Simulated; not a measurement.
# SbI3 monolayer in a perpendicular field, part 3 of 3

Aim: how the SbI3 monolayer screens a field along its normal, and what the field does to its bands. A positive field points along +c.

Plane-wave DFT, PBE-D3(BJ), built-in PAW (set soft_1); PAW set soft_1.

So far, gap on the k-mesh (eV): step 2 (relaxation) 2.20; step 3 (single point, field 0) 2.19; step 4 (atoms held, field 0.1 V/Å) 2.19.

**5. Single point, field -0.1 V/Å**

input.yaml

```yaml
crystal:
  lattice:
    - [7.4050188338, 0.0, 0.0]
    - [-3.7025094169, 6.4129344255, 0.0]
    - [0.0, 0.0, 21.5785005479]
  atoms:
    - { symbol: I, position: [0.6623416678, 0.0, 0.417081807] }
    - { symbol: I, position: [0.0, 0.6623416678, 0.417081807] }
    - { symbol: I, position: [0.3376583322, 0.3376583322, 0.417081807] }
    - { symbol: Sb, position: [0.3333333333, 0.6666666667, 0.5] }
    - { symbol: Sb, position: [0.6666666667, 0.3333333333, 0.5] }
    - { symbol: I, position: [0.3376583322, 0.0, 0.582918193] }
    - { symbol: I, position: [0.0, 0.3376583322, 0.582918193] }
    - { symbol: I, position: [0.6623416678, 0.6623416678, 0.582918193] }
kpoints:
  mp_grid: { grid: [12, 12, 1] }
  band_path:
    path: [[0, 0, 0], [0.5, 0, 0], [0.33333333, 0.33333333, 0], [0, 0, 0]]
    npoints: 16
hamiltonian:
  xc: pbe
  dispersion: d3bj
  pseudopotentials: { kind: paw, paw: { folder: soft_1 } }
scf:
  occupations: { method: fermi_dirac, width: 0.02585 }
  convergence: { dr2_threshold: 1.0e-10 }
efield:
  axis: 3
  dipole_correction: true
  ramp_position: 0.9305
  ramp_width: 0.139
  amplitude: -0.1
output:
  write_potential: true
  write_density: true
  volumetric_format: npy
```

The run is started by

```
$ dft run input.yaml --threads 4 --pin off --max-ram 6144MiB --backend cpu --events-out ev --progress --plain --runs-dir out
```

Numbers of over 12 decimals in the logs are rounded to 6 here.

The log of the run:

```text
[...]
Crystal: 8 atoms, lattice volume = 1024.718 Å³
Basis set: ecut = 420 eV, 20029 PW (Γ)
Bands: 80, of which v1, the nominal top of the filled ones, is band 66 counted from 1 (65 counted from 0)
Symmetry: 6 space group operations
k-points: 19 of 144 (time reversal used)
[...]
k-point 0: bands = [... 62 lower, -2.9373, -2.9373, -2.8254, -2.7842, -0.3049, -0.0654, -0.0654, 0.6296, ... 10 higher]
  k-point 1: bands = [... 62 lower, -2.9667, -2.9347, -2.7784, -2.6561, -0.2415, -0.0721, -0.0539, 0.6239, ... 10 higher]
  k-point 2: bands = [... 62 lower, -3.0261, -2.9642, -2.7102, -2.5320, -0.1553, -0.0629, 0.0362, 0.6036, ... 10 higher]
  k-point 18: bands = [... 62 lower, -2.9684, -2.9684, -2.8263, -2.8263, 0.0146, 0.0146, 0.3293, 0.3493, ... 10 higher]
[key lines of the parts left out:]
SCF converged after 13 iterations
Free energy (F): -58051.912708 eV
Fermi energy:    -1.361952 eV
Dipole field:    D = -0.026541 V/Å  (p = -0.150300 e·Å, saw-weighted, corrected)
```

Wall time 63 s (4 threads of Intel Xeon Platinum 8375C at 2.90GHz (Ice Lake), shared host); peak memory 3.3 GiB; 4.2 min of CPU time.

The dipole is -0.150 e·Å, and the gap 2.188 eV.

**6. Response, atoms held**

This step: plane-wave DFT, PBE-D3(BJ), built-in PAW (set soft_1); response to a field along the normal, atoms held; PAW set soft_1.

The dipoles give the slope, and the difference of two potentials shows where the field is screened.

Numbers from this step:

```
equivalent conductor thickness p/(ε₀AE) : 5.727 Å
distance between the outer atoms        : 3.579 Å
```

The dipole of the cell by applied field:

```csv
applied field (V/Å),dipole of the cell (e·Å)
-0.1000,-0.150
0.0000,2.0e-6
0.1000,0.150
```

Local field over the applied field, running mean. From the potentials at -0.1 and 0.1 V/Å; running mean over 2.5 Å. Table of local field over applied field by z:

| z (Å) | local field over applied field |
| --- | --- |
| 4.03 | 1.000 |
| 4.46 | 0.999 |
| 4.75 | 0.997 |
| 5.18 | 0.993 |
| 5.47 | 0.987 |
| 5.90 | 0.968 |
| 6.19 | 0.944 |
| 6.62 | 0.878 |
| 6.91 | 0.811 |
| 7.34 | 0.682 |
| 7.62 | 0.584 |
| 8.06 | 0.432 |
| 8.34 | 0.333 |
| 8.78 | 0.204 |
| 9.21 | 0.116 |
| 9.49 | 0.0854 |
| 9.93 | 0.0664 |
| 10.21 | 0.0613 |
| 10.65 | 0.0580 |
| 10.93 | 0.0580 |
| 11.36 | 0.0613 |
| 11.65 | 0.0664 |
| 12.08 | 0.0854 |
| 12.37 | 0.116 |
| 12.80 | 0.204 |
| 13.23 | 0.333 |
| 13.52 | 0.432 |
| 13.95 | 0.584 |
| 14.24 | 0.682 |
| 14.67 | 0.811 |
| 14.96 | 0.878 |
| 15.39 | 0.944 |
| 15.68 | 0.968 |
| 16.11 | 0.987 |
| 16.40 | 0.993 |
| 16.83 | 0.997 |
| 17.12 | 0.999 |
| 17.55 | 1.000 |

Electrons, planar mean, per unit field. Table of induced electron density by z:

z (Å), induced electron density (e/Å³ per V/Å) and a bar from the least value:
```
      4.5    0.00001 ###############
      5.0    0.00002 ###############
      5.5    0.00006 ###############
      6.0    0.00019 ################
      6.5    0.00051 #################
      7.0    0.00130 #####################
      7.5    0.00267 ###########################
      8.0    0.00327 ##############################
      8.5    0.00167 ######################
      9.0    0.00090 ###################
      9.5    0.00020 ################
     10.0   -0.00042 #############
     10.5   -0.00053 ############
     11.0    0.00041 #################
     11.5    0.00052 #################
     12.0   -0.00015 ##############
     12.5   -0.00072 ###########
     13.0   -0.00154 #######
     13.5   -0.00312 
     14.0   -0.00289 #
     14.5   -0.00148 ########
     15.0   -0.00060 ############
     15.5   -0.00022 ##############
     16.0   -0.00007 ##############
     16.5   -0.00002 ###############
     17.0   -0.00001 ###############
     17.5    0.00000 ###############
```

The smaller of the gaps on the path and on the k-mesh, counted as 0 under 0.03 eV. The gap stays at 2.19 eV for applied field from -0.1 to 0.1 V/Å.

By hand: between -0.1 and 0.1 V/Å the dipole changes by 0.3006 e·Å, a slope of 1.503 e·Å²/V. A perfect conductor of thickness t has p = ε₀AEt, so t = 180.95 × 1.503 / 47.488 = 5.73 Å (e/ε₀ = 180.95 V·Å, A in Å²).

The induced dipole is that of a conductor 5.73 Å thick.

**7. Outcome**

```json
{
  "gap without field": "2.19 eV",
  "ionisation energy, upper face": "6.08 eV",
  "electron affinity, upper face": "3.89 eV",
  "equivalent conductor thickness, atoms held": "5.73 Å"
}
```

What this shows: The induced dipole equals that of a perfect conductor 5.73 Å thick, while the outer atoms lie 3.58 Å apart; an out-of-plane ε follows only once a thickness t is chosen, by 1 − 1/ε = 5.73 Å / t. The gap stays within 0.01 eV of 2.19 eV over the fields run, up to 0.1 V/Å in size. Semilocal functionals give gaps that are too small, and excitons are not included. Spin-orbit coupling is left out, which matters for the bands of elements this heavy.

[Logs are printed without paths, hosts, clocks, repeated set-up lines and the standing remarks that a program may print on its own settings, such as how far it seeks lower states.]

[Hosts, paths, dates, database ids (printed as entryN), source tags and the programs' standing remarks are cut or masked in the printed files.]

[Maps of the electrostatic potential energy from the program leave out the sawtooth potential of an applied field or a dipole correction, so their vacuum need not be flat; planar profiles and work functions include it.]
